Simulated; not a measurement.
The system is linear Ag chain.

The cell holds 12 atoms: 12 Ag. Its edges and angles: a = 7.500 Å, b = 7.500 Å, c = 32.537 Å, α = 90.0°, β = 90.0°, γ = 90.0°. Vacuum lies along a and b. The structure's axis is c.

```xyz
12
Lattice="7.5000 0.0000 0.0000 0.0000 7.5000 0.0000 0.0000 0.0000 32.5372" Properties=species:S:1:pos:R:3
Ag    3.7500    3.7500    0.0000
Ag    3.7500    3.7500    2.6531
Ag    3.7500    3.7500    5.3062
Ag    3.7500    3.7500    7.9593
Ag    3.7500    3.7500   10.6124
Ag    3.7500    3.7500   13.2655
Ag    3.7500    3.7500   16.6186
Ag    3.7500    3.7500   19.2717
Ag    3.7500    3.7500   21.9248
Ag    3.7500    3.7500   24.5779
Ag    3.7500    3.7500   27.2310
Ag    3.7500    3.7500   29.8841
```

Method: DFT PBE, plane waves, PAW; transmission of a junction in a chain. Settings: stretch of the bond 0.7 Å, cutoff 420 eV, 1×1×4 k-mesh, smearing width 0.05 eV, PAW set soft 2.

Q: What does the calculation give for the transmission against energy?

Each channel passes at most one electron wave, so a value between whole numbers means that at least one channel is partly reflected. At the Fermi level the transmission is 0.886.

Table of transmission, one spin by energy, zero at the Fermi level:

| energy (eV) | transmission, one spin |
| --- | --- |
| -2.000 | 0.391 |
| -1.895 | 0.160 |
| -1.790 | 0.0826 |
| -1.685 | 0 |
| -1.615 | 0 |
| -1.510 | 0 |
| -1.405 | 0 |
| -1.300 | 0 |
| -1.195 | 0 |
| -1.090 | 0.0606 |
| -0.985 | 0.435 |
| -0.915 | 0.545 |
| -0.810 | 0.672 |
| -0.705 | 0.743 |
| -0.600 | 0.775 |
| -0.495 | 0.798 |
| -0.390 | 0.824 |
| -0.285 | 0.851 |
| -0.215 | 0.866 |
| -0.110 | 0.881 |
| -0.005 | 0.886 |
| 0.100 | 0.884 |
| 0.205 | 0.877 |
| 0.310 | 0.870 |
| 0.415 | 0.864 |
| 0.485 | 0.862 |
| 0.590 | 0.863 |
| 0.695 | 0.866 |
| 0.800 | 0.873 |
| 0.905 | 0.880 |
| 1.010 | 0.889 |
| 1.115 | 0.897 |
| 1.185 | 0.901 |
| 1.290 | 0.908 |
| 1.395 | 0.914 |
| 1.500 | 0.919 |
| 1.605 | 0.923 |
| 1.710 | 0.927 |
| 1.815 | 0.932 |
| 1.885 | 0.935 |

Cost of the run (SCF, transmission and DOS, PBE, Ag, 12 atoms, k-mesh 1×1×4, cutoff 420 eV): 27 s of wall time on 4 threads of Intel Xeon Platinum 8375C at 2.90GHz (Ice Lake), shared host.

[Logs are printed without paths, hosts, clocks, repeated set-up lines and the standing remarks that a program may print on its own settings, such as how far it seeks lower states.]

[Hosts, paths, dates, database ids (printed as entryN), source tags and the programs' standing remarks are cut or masked in the printed files.]
